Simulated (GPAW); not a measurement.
# Calculated records

**Screening of a field by Ti2CO2 MXene monolayer**

The cell holds 5 atoms: 2 O, 2 Ti and 1 C. Cell: a = 3.011 Å, b = 3.011 Å, c = 20.465 Å, α = 90.0°, β = 90.0°, γ = 120.0°. Vacuum lies along c.

| Quantity | Value |
| --- | --- |
| method | GPAW, PAW setups; slab in vacuum (and 2 further levels or steps) |
| program | GPAW 26.7.0 |
| settings of one run | mode pw, cutoff 500 eV, PBE, k mesh (12, 12), fermi-dirac smearing, smearing width 0.05 eV, nbands 160, dipole on, probe 5.8 Å, vac 8 Å |
| cost | 10 runs, 22 min in all on 1 thread of Intel Xeon Platinum 8488C (Sapphire Rapids), shared host (the runs of this entry) |
| notes | This run has no spin polarisation, although Ti can carry a moment. The runs had no spin polarisation, so a magnetic state, which thin layers of d-metal atoms can have, wasn’t tested. The layer’s cell and atoms come from the relaxation; spin-orbit coupling and temperature are left out. |
| work function, both faces | 5.74 eV |
| dipole along the normal | 1.2e-4 e Å |
| induced dipole per field | 0.237 e Å per V/Å |
| out-of-plane polarisability per area, α/(ε0 A) | 5.46 Å |

The field induces 0.237 e Å per V/Å, a polarisable thickness α/(ε0 A) of 5.46 Å beside 4.46 Å between the outermost nuclei. A perfect conductor would give the distance between its two image planes; a dielectric of thickness t gives t(1 - 1/ε). The induced dipole is linear in the field over this range.

[Hosts, paths, dates, database ids (printed as entryN), source tags and the programs' standing remarks are cut or masked in the printed files.]
